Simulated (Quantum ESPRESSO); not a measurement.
# 2H-WS2 on 2H-MoS2, AA' stacking, stepped through the field along the normal, part 3 of 4

Wanted: a table for 2H-WS2 on 2H-MoS2, AA' stacking against the field along the normal, and what can be fitted to it.

Quantum ESPRESSO 7.5; plane-wave DFT, PBE, GBRV ultrasoft pseudopotentials.

So far. Step 2 (Variable-cell relaxation of the reference):  The last row is no step: it is a fresh SCF in the final cell with a new plane-wave basis, +1 meV from the row before.

## (5) Bands along a path, 0 V/Å

Bands along a path place the edges.

Contents of m0.bands.in:

```
&control
  prefix = 'm0.bands'
  outdir = './out'
  pseudo_dir = './pseudo'
  calculation = 'bands'
  tefield = .true.
  dipfield = .true.
/
&system
  ibrav = 0
  nat = 6
  ntyp = 3
  ecutwfc = 40
  ecutrho = 200
  occupations = 'smearing'
  smearing = 'fd'
  degauss = 0.002
  edir = 3
  emaxpos = 0.97
  eopreg = 0.04
  eamp = 0.0
  nbnd = 32
/
&electrons
  conv_thr = 1e-07
  mixing_beta = 0.4
  electron_maxstep = 120
  mixing_mode = 'local-TF'
/
ATOMIC_SPECIES
  S   32.0600  s_pbe_v1.4.uspp.F.UPF
  Mo  95.9500  mo_pbe_v1.uspp.F.UPF
  W   183.8400  w_pbe_v1.2.uspp.F.UPF
CELL_PARAMETERS angstrom
  3.15601791800000 0.00000000000000 0.00000000000000
  -1.57800895900000 2.73319169200000 0.00000000000000
  0.00000000000000 0.00000000000000 26.93821797000000
ATOMIC_POSITIONS crystal
  S   0.333333333300 0.666666666700 0.326264900900
  Mo  0.000000000000 0.000000000000 0.384374284800
  S   0.333333333300 0.666666666700 0.442437374400
  S   0.000000000000 0.000000000000 0.553124984500
  W   0.333333333300 0.666666666700 0.611669973600
  S   0.000000000000 0.000000000000 0.670266756600
K_POINTS crystal_b
4
  0.0000000000 0.0000000000 0.0000000000 10
  0.5000000000 0.0000000000 0.0000000000 10
  0.3333333333 0.3333333333 0.0000000000 10
  0.0000000000 0.0000000000 0.0000000000 1
```

Run with:

```console
$ cp -r out/m0.scf.save out/m0.bands.save
$ cp out/m0.scf.xml out/m0.bands.xml
$ OMP_NUM_THREADS=1 mpirun -n 4 pw.x -nk 4 -in m0.bands.in > m0.bands.out
```

The log of the run:

```text
[banner, memory and clock lines left out]
Program PWSCF v.7.5 starts

          URL

     Presently no symmetry can be used with electric field

     Atomic positions and unit cell read from directory:
     ./out/m0.bands.save/

     G-vector sticks info

     bravais-lattice index     =            0
     lattice parameter (alat)  =       5.9640  a.u.
     unit-cell volume          =    1568.1046 (a.u.)^3
     number of atoms/cell      =            6
     number of atomic types    =            3
     number of electrons       =        52.00
     number of Kohn-Sham states=           32
     kinetic-energy cutoff     =      40.0000  Ry
     charge density cutoff     =     200.0000  Ry
     Exchange-correlation= SLA  PW   PBE  PBE
                           (   1   4   3   4   0   0   0)

     celldm(1)=   5.964010  celldm(2)=   0.000000  celldm(3)=   0.000000
     celldm(4)=   0.000000  celldm(5)=   0.000000  celldm(6)=   0.000000

     crystal axes: (cart. coord. in units of alat)
               a(1) = (   1.000000   0.000000   0.000000 )
               a(2) = (  -0.500000   0.866025   0.000000 )
               a(3) = (   0.000000   0.000000   8.535509 )

     reciprocal axes: (cart. coord. in units 2 pi/alat)
               b(1) = (  1.000000  0.577350 -0.000000 )
               b(2) = (  0.000000  1.154701  0.000000 )
               b(3) = (  0.000000 -0.000000  0.117158 )

     PseudoPot. # 1 for S  read from file:
     ./pseudo/s_pbe_v1.4.uspp.F.UPF
     Pseudo is Ultrasoft + core correction, Zval =  6.0
     Generated by new atomic code, or converted to UPF format
     Using radial grid of  907 points,  6 beta functions with:
                l(1) =   0
                l(2) =   0
                l(3) =   1
                l(4) =   1
                l(5) =   2
                l(6) =   2
     Q(r) pseudized with  8 coefficients,  rinner =    1.300   1.300   1.300
                                                       1.300   1.300

     PseudoPot. # 2 for Mo read from file:
     ./pseudo/mo_pbe_v1.uspp.F.UPF
     Pseudo is Ultrasoft + core correction, Zval = 14.0
     Generated by new atomic code, or converted to UPF format
     Using radial grid of  889 points,  6 beta functions with:
                l(1) =   0
                l(2) =   0
                l(3) =   1
                l(4) =   1
                l(5) =   2
                l(6) =   2
     Q(r) pseudized with  6 coefficients,  rinner =    1.000   1.000   1.000
                                                       1.000   1.000

     PseudoPot. # 3 for W  read from file:
     ./pseudo/w_pbe_v1.2.uspp.F.UPF
     Pseudo is Ultrasoft + core correction, Zval = 14.0
     Generated by new atomic code, or converted to UPF format
     Using radial grid of  923 points,  8 beta functions with:
                l(1) =   0
                l(2) =   0
                l(3) =   0
                l(4) =   1
                l(5) =   1
                l(6) =   2
                l(7) =   2
                l(8) =   3
     Q(r) pseudized with  6 coefficients,  rinner =    1.350   1.350   1.350
                                                       1.350   1.350   1.350
                                                       1.350

     atomic species   valence    mass     pseudopotential
     S                 6.00    32.06000     S ( 1.00)
     Mo               14.00    95.95000     Mo( 1.00)
     W                14.00   183.84000     W ( 1.00)

     No symmetry found

   Cartesian axes

     site n.     atom                  positions (alat units)
         1        S      tau(   1) = (  -0.0000000   0.5773503   2.7848369  )
         2        Mo     tau(   2) = (   0.0000000   0.0000000   3.2808300  )
         3        S      tau(   3) = (  -0.0000000   0.5773503   3.7764280  )
         4        S      tau(   4) = (   0.0000000   0.0000000   4.7212030  )
         5        W      tau(   5) = (  -0.0000000   0.5773503   5.2209143  )
         6        S      tau(   6) = (   0.0000000   0.0000000   5.7210676  )

     number of k points=    31  Fermi-Dirac smearing, width (Ry)=  0.0020
                       cart. coord. in units 2pi/alat
        k(    1) = (   0.0000000   0.0000000   0.0000000), wk =   0.0645161
        k(    2) = (   0.0500000   0.0288675   0.0000000), wk =   0.0645161
        k(    3) = (   0.1000000   0.0577350   0.0000000), wk =   0.0645161
        k(    4) = (   0.1500000   0.0866025   0.0000000), wk =   0.0645161
        k(    5) = (   0.2000000   0.1154701   0.0000000), wk =   0.0645161
        k(    6) = (   0.2500000   0.1443376   0.0000000), wk =   0.0645161
        k(    7) = (   0.3000000   0.1732051   0.0000000), wk =   0.0645161
        k(    8) = (   0.3500000   0.2020726   0.0000000), wk =   0.0645161
        k(    9) = (   0.4000000   0.2309401   0.0000000), wk =   0.0645161
        k(   10) = (   0.4500000   0.2598076   0.0000000), wk =   0.0645161
        k(   11) = (   0.5000000   0.2886751   0.0000000), wk =   0.0645161
        k(   12) = (   0.4833333   0.3175426   0.0000000), wk =   0.0645161
        k(   13) = (   0.4666667   0.3464102   0.0000000), wk =   0.0645161
        k(   14) = (   0.4500000   0.3752777   0.0000000), wk =   0.0645161
        k(   15) = (   0.4333333   0.4041452   0.0000000), wk =   0.0645161
        k(   16) = (   0.4166667   0.4330127   0.0000000), wk =   0.0645161
        k(   17) = (   0.4000000   0.4618802   0.0000000), wk =   0.0645161
        k(   18) = (   0.3833333   0.4907477   0.0000000), wk =   0.0645161
        k(   19) = (   0.3666667   0.5196152   0.0000000), wk =   0.0645161
        k(   20) = (   0.3500000   0.5484828   0.0000000), wk =   0.0645161
        k(   21) = (   0.3333333   0.5773503   0.0000000), wk =   0.0645161
        k(   22) = (   0.3000000   0.5196152   0.0000000), wk =   0.0645161
        k(   23) = (   0.2666667   0.4618802   0.0000000), wk =   0.0645161
        k(   24) = (   0.2333333   0.4041452   0.0000000), wk =   0.0645161
        k(   25) = (   0.2000000   0.3464102   0.0000000), wk =   0.0645161
        k(   26) = (   0.1666667   0.2886751   0.0000000), wk =   0.0645161
        k(   27) = (   0.1333333   0.2309401   0.0000000), wk =   0.0645161
        k(   28) = (   0.1000000   0.1732051   0.0000000), wk =   0.0645161
        k(   29) = (   0.0666667   0.1154701   0.0000000), wk =   0.0645161
        k(   30) = (   0.0333333   0.0577350   0.0000000), wk =   0.0645161
        k(   31) = (   0.0000000   0.0000000   0.0000000), wk =   0.0645161

     Dense  grid:    75103 G-vectors     FFT dimensions: (  27,  27, 240)

     Smooth grid:    53353 G-vectors     FFT dimensions: (  25,  25, 216)

     The potential is recalculated from file :
[...]
k = 0.4500 0.2598 0.0000 (  6692 PWs)   bands (ev):

   -72.1055 -59.1335 -36.5509 -36.3143 -36.2806 -33.4833 -33.2444 -33.1804
   -10.8470 -10.6267 -10.5524 -10.4164  -4.6176  -4.1094  -3.3638  -3.1539
    -2.6530  -2.2823  -1.4923  -1.4414  -0.3712  -0.1947   0.6187   0.7473
     0.8282   0.9859   4.0044   4.4500   4.8062   5.1298   5.4923   6.0088

          k = 0.5000 0.2887 0.0000 (  6696 PWs)   bands (ev):

   -72.1050 -59.1325 -36.5596 -36.3125 -36.2827 -33.4929 -33.2424 -33.1827
   -10.7718 -10.5727 -10.5183 -10.3952  -4.6989  -4.1714  -3.4232  -3.2153
    -2.6728  -2.3115  -1.5238  -1.4719  -0.3781  -0.2282   0.6461   0.7826
     0.9080   1.0383   4.0225   4.5225   4.8588   5.2773   5.5097   6.0245

          k = 0.4833 0.3175 0.0000 (  6692 PWs)   bands (ev):

   -72.1050 -59.1324 -36.5582 -36.3123 -36.2853 -33.4915 -33.2422 -33.1855
   -10.7649 -10.5677 -10.5137 -10.3916  -4.6815  -4.1549  -3.4295  -3.2285
    -2.6694  -2.3083  -1.5252  -1.4858  -0.3775  -0.2187   0.4887   0.6475
     1.0074   1.1170   4.0270   4.5271   4.8481   5.2878   5.5376   5.9643

          k = 0.4667 0.3464 0.0000 (  6714 PWs)   bands (ev):

   -72.1048 -59.1321 -36.5546 -36.3118 -36.2931 -33.4874 -33.2415 -33.1938
   -10.7448 -10.5531 -10.5000 -10.3811  -4.6298  -4.1060  -3.4499  -3.2672
    -2.6590  -2.2988  -1.5455  -1.5017  -0.3783  -0.1962   0.1949   0.3884
     1.1265   1.2262   4.0333   4.5460   4.8153   5.3142   5.6098   5.8156

          k = 0.4500 0.3753 0.0000 (  6730 PWs)   bands (ev):

   -72.1046 -59.1315 -36.5487 -36.3110 -36.3052 -33.4807 -33.2405 -33.2072
   -10.7127 -10.5305 -10.4778 -10.3643  -4.5452  -4.0260  -3.4886  -3.3281
    -2.6409  -2.2835  -1.5910  -1.4922  -0.3876  -0.1873  -0.1393   0.0729
     1.2132   1.3192   4.0233   4.5893   4.7574   5.3453   5.5601   5.7838

          k = 0.4333 0.4041 0.0000 (  6740 PWs)   bands (ev):

   -72.1043 -59.1309 -36.5405 -36.3212 -36.3099 -33.4715 -33.2392 -33.2249
   -10.6709 -10.5020 -10.4480 -10.3426  -4.4299  -3.9174  -3.5491  -3.4050
    -2.6146  -2.2639  -1.6289  -1.4700  -0.5533  -0.3955  -0.2814  -0.1507
     1.2796   1.4008   3.9816   4.6331   4.6975   5.2813   5.4595   5.8893

          k = 0.4167 0.4330 0.0000 (  6760 PWs)   bands (ev):

   -72.1040 -59.1301 -36.5303 -36.3405 -36.3087 -33.4600 -33.2461 -33.2376
   -10.6222 -10.4705 -10.4124 -10.3178  -4.2876  -3.7853  -3.6277  -3.4902
    -2.5804  -2.2437  -1.6452  -1.4439  -0.9335  -0.6671  -0.4108  -0.1643
     1.3416   1.4813   3.9055   4.5211   4.7815   5.0823   5.5184   5.7517

          k = 0.4000 0.4619 0.0000 (  6762 PWs)   bands (ev):

   -72.1036 -59.1293 -36.5182 -36.3615 -36.3074 -33.4466 -33.2697 -33.2361
   -10.5706 -10.4385 -10.3739 -10.2918  -4.1235  -3.7340  -3.6187  -3.5737
    -2.5409  -2.2302  -1.6390  -1.4719  -1.2471  -1.0308  -0.4516  -0.1996
     1.4101   1.5696   3.8024   4.3598   4.8510   4.9454   5.5807   5.6148

          k = 0.3833 0.4907 0.0000 (  6760 PWs)   bands (ev):

   -72.1032 -59.1285 -36.5045 -36.3836 -36.3061 -33.4315 -33.2942 -33.2346
   -10.5205 -10.4090 -10.3364 -10.2670  -3.9477  -3.8174  -3.6625  -3.4442
    -2.5053  -2.2402  -1.7190  -1.6338  -1.3688  -1.2774  -0.4946  -0.2589
     1.4881   1.6691   3.6848   4.1813   4.7317   5.0388   5.4535   5.7164

          k = 0.3667 0.5196 0.0000 (  6754 PWs)   bands (ev):

   -72.1030 -59.1279 -36.4898 -36.4053 -36.3050 -33.4155 -33.3180 -33.2333
   -10.4773 -10.3844 -10.3045 -10.2459  -3.9006  -3.7676  -3.7260  -3.2651
    -2.5049  -2.3038  -1.9341  -1.7720  -1.4679  -1.2663  -0.5281  -0.3364
     1.5689   1.7728   3.5705   4.0104   4.6319   5.1455   5.3647   5.8173

          k = 0.3500 0.5485 0.0000 (  6758 PWs)   bands (ev):

   -72.1028 -59.1274 -36.4758 -36.4243 -36.3042 -33.4007 -33.3381 -33.2324
   -10.4469 -10.3678 -10.2827 -10.2311  -3.9497  -3.7813  -3.6140  -3.0995
    -2.5997  -2.3823  -2.0341  -1.9314  -1.4302  -1.2606  -0.5330  -0.4207
     1.6351   1.8594   3.4831   3.8806   4.5753   5.2268   5.3131   5.8943

          k = 0.3333 0.5774 0.0000 (  6768 PWs)   bands (ev):

   -72.1027 -59.1273 -36.4684 -36.4336 -36.3038 -33.3934 -33.3474 -33.2321
   -10.4354 -10.3617 -10.2747 -10.2256  -3.9679  -3.7980  -3.5535  -3.0155
    -2.6778  -2.4249  -2.0654  -1.9700  -1.4014  -1.2668  -0.5029  -0.4863
     1.6623   1.8953   3.4492   3.8305   4.5582   5.2670   5.2887   5.9242

          k = 0.3000 0.5196 0.0000 (  6780 PWs)   bands (ev):

   -72.1030 -59.1280 -36.4851 -36.4087 -36.3054 -33.4103 -33.3214 -33.2336
   -10.4914 -10.3900 -10.3135 -10.2499  -3.8880  -3.7330  -3.7030  -3.2405
    -2.4509  -2.2136  -2.0540  -1.8459  -1.5060  -1.2649  -0.5064  -0.3104
     1.5453   1.7459   3.5815   4.0151   4.6047   5.1133   5.3425   5.7961

          k = 0.2667 0.4619 0.0000 (  6738 PWs)   bands (ev):

   -72.1042 -59.1306 -36.4950 -36.3713 -36.3094 -33.4212 -33.2806 -33.2386
   -10.6726 -10.4922 -10.4344 -10.3181  -3.8831  -3.6364  -3.4830  -3.4574
    -2.3024  -2.0692  -1.7991  -1.6607  -1.4919  -1.3208  -0.2928  -0.0592
     1.2901   1.4400   3.8106   4.2907   4.6810   4.7936   5.3723   5.5158

          k = 0.2333 0.4041 0.0000 (  6736 PWs)   bands (ev):

   -72.1061 -59.1349 -36.4855 -36.3343 -36.3166 -33.4105 -33.2472 -33.2395
   -10.9709 -10.7235 -10.5771 -10.4230  -3.8668  -3.5278  -3.2178  -3.0879
    -2.4079  -2.0778  -1.8015  -1.4868  -1.2054  -1.0065   0.0136   0.1956
     1.0572   1.1821   3.7870   4.3125   4.4607   4.7411   5.1997   5.3918

          k = 0.2000 0.3464 0.0000 (  6688 PWs)   bands (ev):

   -72.1088 -59.1410 -36.4556 -36.3261 -36.2996 -33.3773 -33.2592 -33.2012
   -11.3488 -11.0449 -10.7351 -10.5534  -3.7100  -3.4298  -2.7186  -2.6520
    -2.5139  -2.1203  -1.8453  -1.4875  -0.7233  -0.5746   0.3011   0.4281
     0.9105   1.0389   3.5716   4.0952   4.3247   4.6305   4.9841   5.2566

          k = 0.1667 0.2887 0.0000 (  6680 PWs)   bands (ev):

   -72.1121 -59.1482 -36.4092 -36.3379 -36.2689 -33.3255 -33.2734 -33.1676
   -11.7572 -11.4020 -10.9019 -10.6941  -3.6313  -3.2428  -2.7528  -2.2614
    -2.0924  -1.9695  -1.6919  -1.3738  -0.3662  -0.2725   0.4793   0.6501
     0.8830   1.0078   3.5059   3.9695   4.2289   4.4488   4.7640   5.0691

          k = 0.1333 0.2309 0.0000 (  6668 PWs)   bands (ev):

   -72.1155 -59.1559 -36.3526 -36.3503 -36.2434 -33.2885 -33.2622 -33.1395
   -12.1509 -11.7514 -11.0619 -10.8307  -3.8387  -3.2437  -2.4887  -2.0702
    -1.8252  -1.4509  -1.1832  -1.0475  -0.3059  -0.2726   0.5417   0.8151
     1.0706   1.1815   3.6498   4.0479   4.1903   4.3444   4.6093   4.8821

          k = 0.1000 0.1732 0.0000 (  6650 PWs)   bands (ev):

   -72.1188 -59.1631 -36.3618 -36.2945 -36.2233 -33.3027 -33.1973 -33.1175
   -12.4934 -12.0581 -11.2013 -10.9504  -4.1595  -3.4615  -1.9857  -1.7244
    -1.5353  -1.0293  -0.6059  -0.5380  -0.4829  -0.4723   0.5218   0.8730
     1.3074   1.5580   3.9307   4.1641   4.3086   4.4011   4.6088   4.7500

          k = 0.0667 0.1155 0.0000 (  6624 PWs)   bands (ev):

   -72.1214 -59.1690 -36.3714 -36.2440 -36.2088 -33.3144 -33.1410 -33.1018
   -12.7576 -12.2957 -11.3089 -11.0434  -4.4463  -3.6982  -1.4674  -1.3310
    -1.2106  -0.7072  -0.6963  -0.5961  -0.1444  -0.0631   0.4477   0.8129
     1.4411   1.9230   4.2835   4.3000   4.5154   4.5644   4.7147   4.7601

          k = 0.0333 0.0577 0.0000 (  6616 PWs)   bands (ev):

   -72.1232 -59.1729 -36.3778 -36.2097 -36.2003 -33.3220 -33.1029 -33.0925
   -12.9239 -12.4458 -11.3767 -11.1021  -4.6371  -3.8655  -1.0691  -1.0228
    -0.9192  -0.8619  -0.8508  -0.1433   0.1279   0.2359   0.3505   0.6203
     1.4844   2.1482   4.4361   4.5959   4.6162   4.6775   4.7743   4.8256

          k = 0.0000 0.0000 0.0000 (  6595 PWs)   bands (ev):

   -72.1238 -59.1743 -36.3800 -36.1974 -36.1974 -33.3247 -33.0894 -33.0894
   -12.9807 -12.4971 -11.3998 -11.1222  -4.7036  -3.9250  -0.9173  -0.9173
    -0.9046  -0.9046  -0.7905   0.2160   0.2160   0.3203   0.3332   0.3332
     1.4906   2.2181   4.5071   4.5071   4.7341   4.7341   4.8351   4.8351

     XML data file, pseudopotentials, collected wavefunctions

                                        0.00s GPU  (     616 calls)
[key lines of the parts left out:]
Dipole field          0.0000 Ry au,
```

Wall time 42 s (4 MPI ranks of Arm Neoverse V1, shared host); peak memory 0.43 GiB.

Band numbers count within the set of bands kept for display. The electronic bands at the labelled points (eV, zero at the highest filled level of the SCF mesh; v1 is the highest filled band, c1 the lowest empty one):

```csv
point,v4,v3,v2,v1,c1,c2,c3,c4
Γ,-1.88,-1.88,-0.73,0.00,2.29,2.29,2.52,2.52
halfway,-2.15,-1.76,-1.30,-1.22,1.59,1.86,2.08,2.26
M,-1.57,-1.44,-1.31,-1.18,1.80,2.30,2.64,3.06
halfway,-2.63,-2.38,-0.88,-0.74,1.69,2.30,2.56,2.86
K,-2.72,-2.70,-0.56,-0.32,1.23,1.61,2.34,3.05
halfway,-1.74,-1.57,-1.34,-1.21,1.29,1.75,2.01,2.23
Γ,-1.88,-1.88,-0.73,0.00,2.29,2.29,2.52,2.52
```

Along this path the valence top lies at Γ and the conduction bottom at K.

## (6) Ground state, 0.05 V/Å

Contents of m1.scf.in:

```
&control
  prefix = 'm1.scf'
  outdir = './out'
  pseudo_dir = './pseudo'
  calculation = 'scf'
  tprnfor = .true.
  tefield = .true.
  dipfield = .true.
/
&system
  ibrav = 0
  nat = 6
  ntyp = 3
  ecutwfc = 40
  ecutrho = 200
  occupations = 'smearing'
  smearing = 'fd'
  degauss = 0.002
  edir = 3
  emaxpos = 0.97
  eopreg = 0.04
  eamp = 0.00097235
  nbnd = 32
/
&electrons
  conv_thr = 1e-09
  mixing_beta = 0.4
  electron_maxstep = 120
  mixing_mode = 'plain'
  startingpot = 'file'
/
ATOMIC_SPECIES
  S   32.0600  s_pbe_v1.4.uspp.F.UPF
  Mo  95.9500  mo_pbe_v1.uspp.F.UPF
  W   183.8400  w_pbe_v1.2.uspp.F.UPF
CELL_PARAMETERS angstrom
  3.15601791800000 0.00000000000000 0.00000000000000
  -1.57800895900000 2.73319169200000 0.00000000000000
  0.00000000000000 0.00000000000000 26.93821797000000
ATOMIC_POSITIONS crystal
  S   0.333333333300 0.666666666700 0.326264900900
  Mo  0.000000000000 0.000000000000 0.384374284800
  S   0.333333333300 0.666666666700 0.442437374400
  S   0.000000000000 0.000000000000 0.553124984500
  W   0.333333333300 0.666666666700 0.611669973600
  S   0.000000000000 0.000000000000 0.670266756600
K_POINTS automatic
  12 12 1 0 0 0
```

Run with:

```console
$ cp -r out/m0.scf.save out/m1.scf.save
$ OMP_NUM_THREADS=1 mpirun -n 4 pw.x -nk 4 -in m1.scf.in > m1.scf.out
```

The log of the run:

```text
[banner, memory and clock lines left out]
Program PWSCF v.7.5 starts
[...]
number of electrons       =        52.00
     number of Kohn-Sham states=           32
     kinetic-energy cutoff     =      40.0000  Ry
     charge density cutoff     =     200.0000  Ry
[...]
number of k points=    74  Fermi-Dirac smearing, width (Ry)=  0.0020
[...]
Dense  grid:    75103 G-vectors     FFT dimensions: (  27,  27, 240)
[...]
The initial density is read from file :
[...]
negative rho (up, down):  6.877E-02 0.000E+00
[...]
Starting wfcs are   42 randomized atomic wfcs
[...]
negative rho (up, down):  6.882E-02 0.000E+00
[...]
estimated scf accuracy    <       0.00439810 Ry
[...]
negative rho (up, down):  6.883E-02 0.000E+00
[...]
estimated scf accuracy    <       0.05297518 Ry
[...]
negative rho (up, down):  6.883E-02 0.000E+00
[...]
estimated scf accuracy    <       0.00009791 Ry
[...]
negative rho (up, down):  6.882E-02 0.000E+00
[...]
estimated scf accuracy    <       0.00001963 Ry
[...]
negative rho (up, down):  6.881E-02 0.000E+00
[...]
estimated scf accuracy    <       0.00000398 Ry
[...]
negative rho (up, down):  6.879E-02 0.000E+00
[...]
estimated scf accuracy    <       0.00000092 Ry
[...]
negative rho (up, down):  6.878E-02 0.000E+00
[...]
estimated scf accuracy    <       0.00000017 Ry
[...]
negative rho (up, down):  6.877E-02 0.000E+00
[...]
estimated scf accuracy    <       0.00000010 Ry
[...]
negative rho (up, down):  6.877E-02 0.000E+00
[...]
estimated scf accuracy    <          5.9E-09 Ry
[...]
negative rho (up, down):  6.877E-02 0.000E+00
[...]
estimated scf accuracy    <          4.5E-09 Ry
[...]
negative rho (up, down):  6.877E-02 0.000E+00
[...]
Computed dipole along edir(3) :
        Dipole                0.0500 Ry au,          0.1272 Debye
        Dipole field          0.0004 Ry au,
        E field amplitude [Ha a.u.]:  9.7235E-04
        Potential amp.        0.0558 Ry
        Total length         48.8696 bohr
[...]
the Fermi energy is     2.8295 ev
!    total energy              =    -395.24152667 Ry
     estimated scf accuracy    <          5.8E-11 Ry
     smearing contrib. (-TS)   =      -0.00000000 Ry
     internal energy E=F+TS    =    -395.24152667 Ry
[...]
one-electron contribution =   -3278.05937647 Ry
     hartree contribution      =    1644.02582401 Ry
     xc contribution           =     -94.54719388 Ry
     ewald contribution        =    1333.33929692 Ry
     electric field correction =      -0.00007725 Ry
     convergence has been achieved in  11 iterations
     negative rho (up, down):  6.877E-02 0.000E+00
[...]
Total force =     0.007263     Total SCF correction =     0.000031
[...]
```

Elapsed: 2 min, on 4 MPI ranks; peak memory 1.1 GiB.

Read from the output:

| Property | Result |
| --- | --- |
| free energy | -5377.5349 eV |
| Fermi energy | 2.829 eV |
| dipole along the normal | 0.02648 e·Å |
| valence top, on the run's zero | 2.229 eV |
| conduction bottom, on the run's zero | 3.432 eV |
| gap by band count | 1.203 eV |

(Part 3 of 4 ends here.)

[Logs are printed without paths, hosts, clocks, repeated set-up lines and the standing remarks that a program may print on its own settings, such as how far it seeks lower states.]

[Hosts, paths, dates, database ids (printed as entryN), source tags and the programs' standing remarks are cut or masked in the printed files.]

[Maps of the electrostatic potential energy from the unnamed code leave out the sawtooth potential of an applied field or a dipole correction, so their vacuum need not be flat; planar profiles and work functions include it.]
